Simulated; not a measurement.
# Structural relaxation of glassy CaAl2SiO6 (130 atoms), part 2 of 3

Wanted: the relaxed structure of glassy CaAl2SiO6 (130 atoms) and its electronic structure.

Kohn-Sham DFT, PBE, PAW (set soft_2), plane waves.

The cell: 26 Al, 13 Ca, 78 O and 13 Si. The quench rate of 20 K/ps is orders of magnitude faster than experiment. The network of bonds at the start is that of the classical potential that made the cell. The Brillouin zone is sampled at Γ only, in a cell whose shortest periodic width is 12 Å.

So far. Step 2 (Single point at the start): The r.m.s. force component of 1.1 eV/Å and the pressure of 6.9 GPa set the starting point.

## (3) Cell and atoms relaxed

The cell is relaxed with the atoms, since the starting lattice needn't suit this functional.

Contents of input.yaml:

```yaml
crystal:
  lattice:
    - [11.7561, 0.0, 0.0]
    - [0.0, 11.7561, 0.0]
    - [0.0, 0.0, 11.7561]
  atoms:
    [... the 130 atom lines of step 2 ...]
kpoints:
  mp_grid: { grid: [1, 1, 1] }
hamiltonian:
  xc: pbe
scf:
  occupations: { method: fixed }
output:
  forces: true
relax:
  f_tol: 0.05
  max_steps: 200
  cell: {}
```

The run is started by

```console
> dft run input.yaml --threads 4 --pin off --max-ram 8192MiB --backend cpu --events-out ev --progress --plain --runs-dir out
```

Numbers of over 12 decimals in the logs are rounded to 6 here.

The program printed:

```text
[...]
Crystal: 130 atoms, lattice volume = 1624.762 Å³
Basis set: ecut = 420 eV, 31559 PW (Γ), exchange–correlation on 160×160×160 points (8 copies of the dense FFT grid, shifted against one another)
Bands: 494, of which v1, the nominal top of the filled ones, is band 364 counted from 1 (363 counted from 0)
Symmetry: 1 space group operations
[...]
k-points: 1
[...]
SCF iter   1: F=—  HF=-90290.839409 eV  |F-HF|=—  |Δ(HF+E_count)|=         —  Δρ=2.19e-3  dr2=9.61e-2  ethr=1.77e-3  ⟨swp⟩=8.0  Hψ=1559  notcnv=0  defer=127
[...]
SCF iter   3: F=—  HF=-90290.865060 eV  |F-HF|=—  |Δ(HF+E_count)|=   3.46e-3  Δρ=5.13e-4  dr2=6.27e-3  ethr=3.05e-6  ⟨swp⟩=3.0  Hψ=613  notcnv=0  defer=112
automatic band count: iteration 3 solves 478 bands in place of 494: the levels show a gap, and the empty bands left out lie too high to hold charge; the band table lists the bands solved (type scf.n_extra_bands for more)
SCF iter   4: F=—  HF=-90290.866002 eV  |F-HF|=—  |Δ(HF+E_count)|=   9.42e-4  Δρ=1.70e-4  dr2=4.74e-4  ethr=8.62e-7  ⟨swp⟩=3.0  Hψ=612  notcnv=0  defer=112
[...]
SCF iter   9: F=-90290.866835 eV  HF=-90290.866835 eV  |F-HF|=3.65e-8  |Δ(HF+E_count)|=   2.69e-7  Δρ=2.41e-6  dr2=9.22e-8  ethr=1.37e-11  ⟨swp⟩=3.0  Hψ=1544  notcnv=0
SCF 1 converged in 9 iterations: F = -90290.866835 eV  dr2 = 9.22e-8
[...]
relax step   1: F+E_penalty+E_count = -90290.86683473 eV  Δ(F+E_penalty+E_count) = +0.000e0 eV  max|allowed force component| = 3.719e0 eV/Å  Δτ_max = 0.0000 Å  P = +6.895 GPa  Ω = 1624.762 Å³  (9 SCF iters, dr2 threshold 1.00e-7 eV, accepted)
[... from here on, the SCF cycles and remarks between the steps are left out ...]
relax step   2: F+E_penalty+E_count = -90296.82485352 eV  Δ(F+E_penalty+E_count) = -5.958e0 eV  max|allowed force component| = 2.363e0 eV/Å  Δτ_max = 0.1979 Å  P = +3.769 GPa  Ω = 1641.399 Å³  energy of the carried Pulay correction = -6.186e-2 eV  (8 SCF iters, dr2 threshold 1.30e-5 eV, accepted)
relax step   3: F+E_penalty+E_count = -90299.88856444 eV  Δ(F+E_penalty+E_count) = -3.064e0 eV  max|allowed force component| = 8.118e-1 eV/Å  Δτ_max = 0.1958 Å  P = -0.173 GPa  Ω = 1670.792 Å³  energy of the carried Pulay correction = -1.696e-1 eV  (8 SCF iters, dr2 threshold 1.30e-5 eV, accepted)
relax step   4: F+E_penalty+E_count = -90300.62680467 eV  Δ(F+E_penalty+E_count) = -7.382e-1 eV  max|allowed force component| = 4.574e-1 eV/Å  Δτ_max = 0.2000 Å  P = -0.114 GPa  Ω = 1671.748 Å³  energy of the carried Pulay correction = -1.731e-1 eV  (7 SCF iters, dr2 threshold 1.30e-5 eV, accepted)
relax step   5: F+E_penalty+E_count = -90300.93205625 eV  Δ(F+E_penalty+E_count) = -3.053e-1 eV  max|allowed force component| = 5.433e-1 eV/Å  Δτ_max = 0.1726 Å  P = -0.227 GPa  Ω = 1677.444 Å³  energy of the carried Pulay correction = -1.937e-1 eV  (7 SCF iters, dr2 threshold 1.30e-5 eV, accepted)
relax step   6: F+E_penalty+E_count = -90301.29850126 eV  Δ(F+E_penalty+E_count) = -3.664e-1 eV  max|allowed force component| = 4.292e-1 eV/Å  Δτ_max = 0.2000 Å  P = +0.007 GPa  Ω = 1680.258 Å³  energy of the carried Pulay correction = -2.039e-1 eV  (7 SCF iters, dr2 threshold 1.30e-5 eV, accepted)
relax step   7: F+E_penalty+E_count = -90301.50064202 eV  Δ(F+E_penalty+E_count) = -2.021e-1 eV  max|allowed force component| = 2.868e-1 eV/Å  Δτ_max = 0.1950 Å  P = +0.033 GPa  Ω = 1684.803 Å³  energy of the carried Pulay correction = -2.203e-1 eV  (7 SCF iters, dr2 threshold 1.15e-5 eV, accepted)
relax step   8: F+E_penalty+E_count = -90301.66359442 eV  Δ(F+E_penalty+E_count) = -1.630e-1 eV  max|allowed force component| = 3.829e-1 eV/Å  Δτ_max = 0.2000 Å  P = +0.054 GPa  Ω = 1692.309 Å³  energy of the carried Pulay correction = -2.473e-1 eV  (9 SCF iters, dr2 threshold 5.14e-6 eV, accepted)
relax step   9: F+E_penalty+E_count = -90301.70978227 eV  Δ(F+E_penalty+E_count) = -4.619e-2 eV  max|allowed force component| = 3.247e-1 eV/Å  Δτ_max = 0.0772 Å  P = -0.187 GPa  Ω = 1695.674 Å³  energy of the carried Pulay correction = -2.594e-1 eV  (7 SCF iters, dr2 threshold 9.16e-6 eV, accepted)
relax step  10: F+E_penalty+E_count = -90301.79005969 eV  Δ(F+E_penalty+E_count) = -8.028e-2 eV  max|allowed force component| = 6.213e-1 eV/Å  Δτ_max = 0.2000 Å  P = +0.043 GPa  Ω = 1693.271 Å³  energy of the carried Pulay correction = -2.507e-1 eV  (8 SCF iters, dr2 threshold 6.59e-6 eV, accepted)
relax step  11: F+E_penalty+E_count = -90301.99249141 eV  Δ(F+E_penalty+E_count) = -2.024e-1 eV  max|allowed force component| = 2.817e-1 eV/Å  Δτ_max = 0.2000 Å  P = +0.011 GPa  Ω = 1693.241 Å³  energy of the carried Pulay correction = -2.506e-1 eV  (7 SCF iters, dr2 threshold 1.30e-5 eV, accepted)
relax step  12: F+E_penalty+E_count = -90302.13007497 eV  Δ(F+E_penalty+E_count) = -1.376e-1 eV  max|allowed force component| = 2.792e-1 eV/Å  Δτ_max = 0.2000 Å  P = +0.023 GPa  Ω = 1693.564 Å³  energy of the carried Pulay correction = -2.518e-1 eV  (8 SCF iters, dr2 threshold 4.96e-6 eV, accepted)
relax step  13: F+E_penalty+E_count = -90302.12309681 eV  Δ(F+E_penalty+E_count) = +6.978e-3 eV  max|allowed force component| = 7.129e-1 eV/Å  Δτ_max = 0.2000 Å  P = +0.081 GPa  Ω = 1698.144 Å³  energy of the carried Pulay correction = -2.682e-1 eV  (7 SCF iters, dr2 threshold 4.87e-6 eV, accepted)
relax step  14: F+E_penalty+E_count = -90302.17386731 eV  Δ(F+E_penalty+E_count) = -5.077e-2 eV  max|allowed force component| = 3.116e-1 eV/Å  Δτ_max = 0.0525 Å  P = -0.023 GPa  Ω = 1697.980 Å³  energy of the carried Pulay correction = -2.676e-1 eV  (7 SCF iters, dr2 threshold 1.30e-5 eV, accepted)
relax step  15: F+E_penalty+E_count = -90302.20283814 eV  Δ(F+E_penalty+E_count) = -2.897e-2 eV  max|allowed force component| = 1.578e-1 eV/Å  Δτ_max = 0.2000 Å  P = +0.005 GPa  Ω = 1702.310 Å³  energy of the carried Pulay correction = -2.831e-1 eV  (7 SCF iters, dr2 threshold 6.07e-6 eV, accepted)
relax step  16: F+E_penalty+E_count = -90302.20887529 eV  Δ(F+E_penalty+E_count) = -6.037e-3 eV  max|allowed force component| = 2.800e-1 eV/Å  Δτ_max = 0.0479 Å  P = +0.008 GPa  Ω = 1703.168 Å³  energy of the carried Pulay correction = -2.861e-1 eV  (7 SCF iters, dr2 threshold 1.56e-6 eV, accepted)
relax step  17: F+E_penalty+E_count = -90302.15900693 eV  Δ(F+E_penalty+E_count) = +4.987e-2 eV  max|allowed force component| = 2.211e-1 eV/Å  Δτ_max = 0.2000 Å  P = +0.004 GPa  Ω = 1705.116 Å³  energy of the carried Pulay correction = -2.931e-1 eV  (8 SCF iters, dr2 threshold 4.90e-6 eV, rejected (line search))
relax step  18: F+E_penalty+E_count = -90302.23179938 eV  Δ(F+E_penalty+E_count) = -2.292e-2 eV  max|allowed force component| = 7.115e-2 eV/Å  Δτ_max = 0.0813 Å  P = +0.018 GPa  Ω = 1704.012 Å³  energy of the carried Pulay correction = -2.891e-1 eV  (12 SCF iters, accepted)
relax step  19: F+E_penalty+E_count = -90302.22756171 eV  Δ(F+E_penalty+E_count) = +4.238e-3 eV  max|allowed force component| = 9.794e-2 eV/Å  Δτ_max = 0.1000 Å  P = +0.026 GPa  Ω = 1704.275 Å³  energy of the carried Pulay correction = -2.901e-1 eV  (9 SCF iters, dr2 threshold 3.16e-7 eV, rejected (line search))
relax step  20: F+E_penalty+E_count = -90302.23469070 eV  Δ(F+E_penalty+E_count) = -2.891e-3 eV  max|allowed force component| = 4.683e-2 eV/Å  Δτ_max = 0.0465 Å  P = -0.003 GPa  Ω = 1704.741 Å³  energy of the carried Pulay correction = -2.917e-1 eV  (12 SCF iters, accepted)
relax step  21: F+E_penalty+E_count = -90302.71244632 eV  Δ(F+E_penalty+E_count) = -4.778e-1 eV  max|allowed force component| = 4.681e-2 eV/Å  Δτ_max = 0.0000 Å  P = +0.437 GPa  Ω = 1704.741 Å³  stress off target by 7.24e-1 GPa  SCF on the basis re-selected at this cell (its energy is not comparable with the rows above)  (8 SCF iters)
relax step  22: F+E_penalty+E_count = -90302.69715417 eV  Δ(F+E_penalty+E_count) = +1.529e-2 eV  max|allowed force component| = 9.074e-2 eV/Å  Δτ_max = 0.0500 Å  P = -0.022 GPa  Ω = 1714.674 Å³  energy of the carried Pulay correction = -3.415e-2 eV  (8 SCF iters, dr2 threshold 1.31e-6 eV, accepted)
relax step  23: F+E_penalty+E_count = -90302.69515699 eV  Δ(F+E_penalty+E_count) = +1.997e-3 eV  max|allowed force component| = 1.038e-1 eV/Å  Δτ_max = 0.0750 Å  P = +0.030 GPa  Ω = 1715.813 Å³  energy of the carried Pulay correction = -3.818e-2 eV  (9 SCF iters, dr2 threshold 5.15e-7 eV, accepted)
relax step  24: F+E_penalty+E_count = -90302.70010539 eV  Δ(F+E_penalty+E_count) = -4.948e-3 eV  max|allowed force component| = 4.007e-2 eV/Å  Δτ_max = 0.0387 Å  P = -0.022 GPa  Ω = 1716.387 Å³  energy of the carried Pulay correction = -4.021e-2 eV  (7 SCF iters, dr2 threshold 6.73e-7 eV, accepted)
relax step  25: F+E_penalty+E_count = -90302.74325887 eV  Δ(F+E_penalty+E_count) = -4.315e-2 eV  max|allowed force component| = 4.009e-2 eV/Å  Δτ_max = 0.0000 Å  P = -0.005 GPa  Ω = 1716.387 Å³  stress off target by 2.82e-2 GPa  SCF on the basis re-selected at this cell (its energy is not comparable with the rows above)  (7 SCF iters)
[...]
SCF converged after 7 iterations
Free energy (F): -90302.743259 eV
[...]
Internal energy: -90302.743259 eV  (E = F + TS)
E sigma→0 (E₀):  -90302.743259 eV
Fermi energy:    4.430073 eV
[...]
--- Forces (eV/Å), atoms counted from 1 ---
  atom   1  Al    -0.00406860     0.00231483     0.00633564
  atom   2  Al     0.00226823     0.00918887    -0.01202722
  atom   3  Al    -0.00232303     0.00455391     0.00653799
  atom   4  Al     0.00000905     0.02610289     0.01624902
  atom   5  Al    -0.00593517     0.01149067     0.00754169
  atom   6  Al    -0.01933560    -0.01708342    -0.00365655
  atom   7  Al    -0.02071267    -0.00202912    -0.00890082
  atom   8  Al    -0.00370198    -0.00649424    -0.01189815
  atom   9  Al    -0.00364535     0.00276819     0.00658661
  atom  10  Al    -0.00485769    -0.00472360     0.00177734
  atom  11  Al     0.01533281     0.01094256     0.02164452
  atom  12  Al    -0.00231476    -0.00070657     0.00191127
  atom  13  Al     0.00475184    -0.01320497     0.00275732
  atom  14  Al    -0.00830370     0.00904037    -0.02349344
[...]
atom 129  Si     0.01576077    -0.02824299    -0.01795528
  atom 130  Si     0.03740219     0.01725582     0.01140793
  max |Σ_I F_I| component: 2.31e-4 eV/Å
--- Stress (GPa, compression-positive) ---
       -0.014577      -0.000217      -0.018040
       -0.000222      -0.016302       0.012718
       -0.018040       0.012719       0.016908
  P = ⅓ Tr σ = -0.0047 GPa (-0.047 kbar)
--- Relaxed structure (23 steps of the walk, 21 accepted, 2 SCFs on fresh bases) ---
  F+E_penalty+E_count = -90302.74325887 eV   max|allowed force component| = 4.009e-2 eV/Å   (the final SCF, on the basis selected at the relaxed cell)
  cell:  # Å, volume = 1716.3870 Å³
    - [11.863291, -0.011918, -0.229231]
    - [-0.011918, 11.957075, 0.156574]
    - [-0.229231, 0.156574, 12.106477]
  atoms:
    - { symbol: Al, position: [0.774052, 0.446478, 0.079615] }
    - { symbol: Al, position: [0.441260, 0.851159, 0.484858] }
    - { symbol: Al, position: [0.341937, 0.895777, 0.114583] }
    - { symbol: Al, position: [0.236153, 0.117606, 0.257171] }
[...]
- { symbol: Si, position: [0.819684, 0.303168, 0.883380] }
```

The job ended after 7.6 min (4 threads of Arm Neoverse V2, shared host; peak memory 2.2 GiB; 29 min of CPU time).

The steps of the relaxation (22 of 25):

| step | energy less that of the first step (eV) | largest force component (eV/Å) | pressure (GPa) | volume (Å³) |
| --- | --- | --- | --- | --- |
| 1 | 0.0000 | 3.7194 | 6.89 | 1624.76 |
| 2 | -5.9580 | 2.3630 | 3.77 | 1641.40 |
| 3 | -9.0217 | 0.8118 | -0.17 | 1670.79 |
| 4 | -9.7600 | 0.4574 | -0.11 | 1671.75 |
| 6 | -10.4317 | 0.4292 | 0.01 | 1680.26 |
| 7 | -10.6338 | 0.2868 | 0.03 | 1684.80 |
| 8 | -10.7968 | 0.3829 | 0.05 | 1692.31 |
| 9 | -10.8429 | 0.3247 | -0.19 | 1695.67 |
| 10 | -10.9232 | 0.6213 | 0.04 | 1693.27 |
| 11 | -11.1257 | 0.2817 | 0.01 | 1693.24 |
| 12 | -11.2632 | 0.2792 | 0.02 | 1693.56 |
| 14 | -11.3070 | 0.3116 | -0.02 | 1697.98 |
| 15 | -11.3360 | 0.1578 | 0.00 | 1702.31 |
| 16 | -11.3420 | 0.2800 | 0.01 | 1703.17 |
| 17 | -11.2922 | 0.2211 | 0.00 | 1705.12 |
| 18 | -11.3650 | 0.0712 | 0.02 | 1704.01 |
| 19 | -11.3607 | 0.0979 | 0.03 | 1704.27 |
| 20 | -11.3679 | 0.0468 | 0.00 | 1704.74 |
| 22 | -11.8303 | 0.0907 | -0.02 | 1714.67 |
| 23 | -11.8283 | 0.1038 | 0.03 | 1715.81 |
| 24 | -11.8333 | 0.0401 | -0.02 | 1716.39 |
| 25* | -11.8764 | 0.0401 | 0.00 | 1716.39 |

Relaxation steps marked * repeat the geometry before them on a plane-wave basis chosen anew for their cell, so energy and pressure can jump there. Other such steps can lie between the rows shown. Relaxation steps 17, 19 were tried and not accepted.

| cell as run | before | after | change |
| --- | --- | --- | --- |
| a (Å) | 11.756 | 11.866 | +0.9 % |
| b (Å) | 11.756 | 11.958 | +1.7 % |
| c (Å) | 11.756 | 12.110 | +3.0 % |
| α (°) | 90.00 | 88.51 | -1.7 % |
| β (°) | 90.00 | 92.19 | +2.4 % |
| γ (°) | 90.00 | 90.13 | +0.1 % |
| volume (Å³/atom) | 12.50 | 13.20 | +5.6 % |

The atoms that moved most (Å, as changes of fractional coordinates times the final cell):

| atom | dx | dy | dz | length |
| --- | --- | --- | --- | --- |
| Al9 | -0.717 | -0.828 | 0.344 | 1.148 |
| Al22 | -0.238 | 0.527 | 0.723 | 0.925 |
| O101 | -0.256 | 0.180 | 0.793 | 0.853 |
| Ca34 | -0.580 | 0.514 | 0.339 | 0.846 |
| Ca33 | -0.352 | -0.358 | -0.652 | 0.823 |
| O112 | 0.187 | -0.461 | 0.476 | 0.688 |
| O96 | -0.123 | -0.522 | 0.407 | 0.673 |
| O115 | 0.417 | 0.500 | -0.139 | 0.666 |

The relaxation changed the energy by -91.4 meV/atom, and atoms moved by 0.41 Å r.m.s., 1.1 Å at most.

## (4) Distances and neighbours after relaxation

Bonds before and after, by the cutoffs listed below:

| pair | bonds before | bonds after | mean before (Å) | mean after (Å) | spread before (Å) | spread after (Å) |
| --- | --- | --- | --- | --- | --- | --- |
| O-Al | 109 | 106 | 1.784 | 1.794 | 0.115 | 0.061 |
| O-Ca | 87 | 83 | 2.588 | 2.508 | 0.237 | 0.206 |
| O-Si | 52 | 52 | 1.614 | 1.643 | 0.042 | 0.029 |

Density 2.74 g/cm³, 13.20 Å³ an atom.

Pair distribution functions g(r), in bins of 0.2 Å:

| r (Å) | total | O-O | O-Al | O-Ca | O-Si | Al-Al | Al-Ca |
| --- | --- | --- | --- | --- | --- | --- | --- |
| 1.50 | 0.10 | 0.00 | 0.00 | 0.00 | 0.81 | 0.00 | 0.00 |
| 1.70 | 3.13 | 0.00 | 6.95 | 0.00 | 12.15 | 0.00 | 0.00 |
| 1.90 | 0.96 | 0.00 | 3.99 | 0.00 | 0.00 | 0.00 | 0.00 |
| 2.10 | 0.09 | 0.00 | 0.16 | 0.43 | 0.00 | 0.00 | 0.00 |
| 2.30 | 0.42 | 0.00 | 0.12 | 3.26 | 0.00 | 0.00 | 0.00 |
| 2.50 | 0.69 | 0.87 | 0.00 | 3.08 | 0.00 | 0.32 | 0.00 |
| 2.70 | 1.40 | 3.18 | 0.09 | 1.67 | 0.00 | 0.54 | 0.00 |
| 2.90 | 1.06 | 2.27 | 0.28 | 0.48 | 0.00 | 1.61 | 0.00 |
| 3.10 | 1.23 | 1.39 | 0.64 | 0.22 | 0.00 | 3.60 | 2.88 |
| 3.30 | 0.99 | 1.06 | 0.58 | 0.55 | 0.79 | 3.16 | 1.68 |
| 3.50 | 0.92 | 0.68 | 0.98 | 0.65 | 1.00 | 0.50 | 2.65 |
| 3.70 | 0.96 | 0.69 | 1.23 | 0.65 | 1.38 | 0.00 | 2.07 |
| 3.90 | 0.94 | 0.49 | 1.21 | 1.23 | 1.60 | 0.27 | 1.61 |
| 4.10 | 0.97 | 0.42 | 1.54 | 1.04 | 1.69 | 0.72 | 0.82 |
| 4.30 | 1.18 | 0.73 | 1.88 | 1.03 | 1.77 | 0.99 | 0.56 |
| 4.50 | 1.12 | 0.85 | 1.44 | 1.45 | 1.57 | 1.01 | 0.40 |
| 4.70 | 0.96 | 1.12 | 0.81 | 1.00 | 0.58 | 1.48 | 0.73 |
| 4.90 | 0.95 | 1.34 | 0.66 | 1.01 | 0.59 | 0.42 | 0.92 |
| 5.10 | 1.09 | 1.57 | 0.56 | 1.63 | 0.57 | 0.70 | 0.70 |
| 5.30 | 0.94 | 1.23 | 0.69 | 0.96 | 0.60 | 0.50 | 0.94 |
| 5.50 | 0.92 | 1.13 | 0.74 | 0.69 | 0.87 | 1.06 | 0.88 |
| 5.70 | 0.92 | 0.84 | 0.82 | 0.77 | 1.08 | 1.24 | 1.19 |

Bonds by pair of elements; cutoffs follow the first minimum of g(r), held within bounds set by covalent radii, and pairs that aren't listed don't count as bonded:

| pair A-B | cutoff (Å) | bonds | mean length (Å) | spread (Å) | shortest (Å) | B about A | A about B |
| --- | --- | --- | --- | --- | --- | --- | --- |
| O-Al | 2.23 | 106 | 1.79 | 0.061 | 1.71 | 1.36 | 4.08 |
| O-Ca | 3.12 | 83 | 2.51 | 0.206 | 2.17 | 1.06 | 6.38 |
| O-Si | 2.12 | 52 | 1.64 | 0.029 | 1.57 | 0.667 | 4 |

How many atoms have how many bonded neighbours:

| element | mean | 2 | 3 | 4 | 5 | 6 | 7 | 8 |
| --- | --- | --- | --- | --- | --- | --- | --- | --- |
| Al | 4.08 | 0 | 0 | 24 | 2 | 0 | 0 | 0 |
| Ca | 6.38 | 0 | 0 | 0 | 1 | 7 | 4 | 1 |
| O | 3.09 | 13 | 45 | 20 | 0 | 0 | 0 | 0 |
| Si | 4 | 0 | 0 | 13 | 0 | 0 | 0 | 0 |

Bond angles, per cent of each kind in bins of 5°:

| angle (°) | O-Ca-O | O-Al-O | Al-O-Ca | O-Si-O | Ca-O-Si |
| --- | --- | --- | --- | --- | --- |
| 50–55 | 1.3 | 0.0 | 0.0 | 0.0 | 0.0 |
| 55–60 | 4.0 | 0.0 | 0.0 | 0.0 | 0.0 |
| 60–65 | 7.9 | 0.0 | 0.0 | 0.0 | 0.0 |
| 65–70 | 7.9 | 0.0 | 0.0 | 0.0 | 0.0 |
| 70–75 | 4.0 | 0.6 | 1.1 | 0.0 | 0.0 |
| 75–80 | 6.6 | 0.0 | 0.0 | 0.0 | 0.0 |
| 80–85 | 5.7 | 1.8 | 6.5 | 0.0 | 1.8 |
| 85–90 | 6.6 | 3.0 | 8.6 | 0.0 | 11.1 |
| 90–95 | 7.9 | 6.1 | 12.9 | 1.3 | 13.0 |
| 95–100 | 3.1 | 11.0 | 17.2 | 5.1 | 16.7 |
| 100–105 | 6.2 | 18.9 | 4.3 | 20.5 | 13.0 |
| 105–110 | 2.6 | 20.1 | 6.5 | 23.1 | 5.6 |
| 110–115 | 4.0 | 12.2 | 7.5 | 35.9 | 5.6 |
| 115–120 | 4.4 | 10.4 | 9.7 | 14.1 | 11.1 |
| 120–125 | 4.4 | 6.7 | 9.7 | 0.0 | 1.8 |
| 125–130 | 3.1 | 3.7 | 8.6 | 0.0 | 5.6 |
| 130–135 | 3.5 | 1.2 | 4.3 | 0.0 | 3.7 |
| 135–140 | 2.2 | 0.6 | 1.1 | 0.0 | 1.8 |
| 140–145 | 4.4 | 1.8 | 0.0 | 0.0 | 1.8 |
| 145–150 | 1.8 | 0.0 | 1.1 | 0.0 | 3.7 |
| 150–155 | 2.6 | 0.0 | 0.0 | 0.0 | 1.8 |
| 155–160 | 2.2 | 0.0 | 0.0 | 0.0 | 0.0 |
| 160–165 | 2.2 | 0.6 | 1.1 | 0.0 | 0.0 |
| 165–170 | 0.9 | 0.6 | 0.0 | 0.0 | 1.8 |
| 170–175 | 0.0 | 0.6 | 0.0 | 0.0 | 0.0 |
| 175–180 | 0.4 | 0.0 | 0.0 | 0.0 | 0.0 |

Bond angles (no mean is given where the spread exceeds 20°):

| angle | count | mean (°) | spread (°) |
| --- | --- | --- | --- |
| O-Ca-O | 227 | - | - |
| O-Al-O | 164 | 109 | 14.1 |
| Al-O-Ca | 93 | 107 | 16.9 |
| O-Si-O | 78 | 109 | 5.7 |
| Ca-O-Si | 54 | 109 | 19 |

Oxygen atoms by the number of network formers (Si, P, Ge, B, Al, As, Ga) bound to them:

| network formers bound to O | O atoms | per cent |
| --- | --- | --- |
| 0 | 0 | 0 |
| 1 | 9 | 11.5 |
| 2 | 58 | 74.4 |
| 3 | 11 | 14.1 |

Network units: each former by its oxygen neighbours and how many of them bridge to another former:

| former | O neighbours | bridging O | atoms |
| --- | --- | --- | --- |
| Si | 4 | 3 | 6 |
| Si | 4 | 4 | 7 |
| Al | 4 | 3 | 3 |
| Al | 4 | 4 | 21 |
| Al | 5 | 5 | 2 |

Bond length by coordination (bonds to H left out):

| element | coordination | atoms | mean bond length (Å) |
| --- | --- | --- | --- |
| Al | 4 | 24 | 1.78 |
| Al | 5 | 2 | 1.89 |
| Ca | 5 | 1 | 2.43 |
| Ca | 6 | 7 | 2.49 |
| Ca | 7 | 4 | 2.52 |
| Ca | 8 | 1 | 2.60 |
| O | 2 | 13 | 1.70 |
| O | 3 | 45 | 1.96 |
| O | 4 | 20 | 2.19 |

Rings of the network by King's shortest-path rule, up to 12 atoms, one path for each pair of neighbours; H, halogens, alkali and alkaline-earth atoms are left out, and the last column divides by all other atoms, bonded or not:

| ring size (atoms) | rings | per network atom |
| --- | --- | --- |
| 4 | 3 | 0.026 |
| 6 | 7 | 0.06 |
| 8 | 18 | 0.154 |
| 10 | 12 | 0.103 |
| 12 | 26 | 0.222 |

For some of the pairs, g(r) has its first main peak near 2.7 Å (O-O), 1.8 Å (O-Al), 2.4 Å (O-Ca), 1.6 Å (O-Si) and 3.1 Å (Al-Al). By these cutoffs 92 % of Al atoms have 4, 54 % of Ca atoms have 6, 58 % of O atoms have 3 and all Si atoms have 4 bonded neighbours. 74 % of the oxygens bridge two formers (Si and Al) and 12 % are non-bridging; 14 % join three. The commonest Al unit has 4 oxygens, 4 of them shared with other formers (21 of 26 atoms). Rings of 12 atoms are the most common (39 % of those counted); sizes run from 4 to 12, where the search stops.

[end of part 2 of 3]

[Logs are printed without paths, hosts, clocks, repeated set-up lines and the standing remarks that a program may print on its own settings, such as how far it seeks lower states.]

[Hosts, paths, dates, database ids (printed as entryN), source tags and the programs' standing remarks are cut or masked in the printed files.]
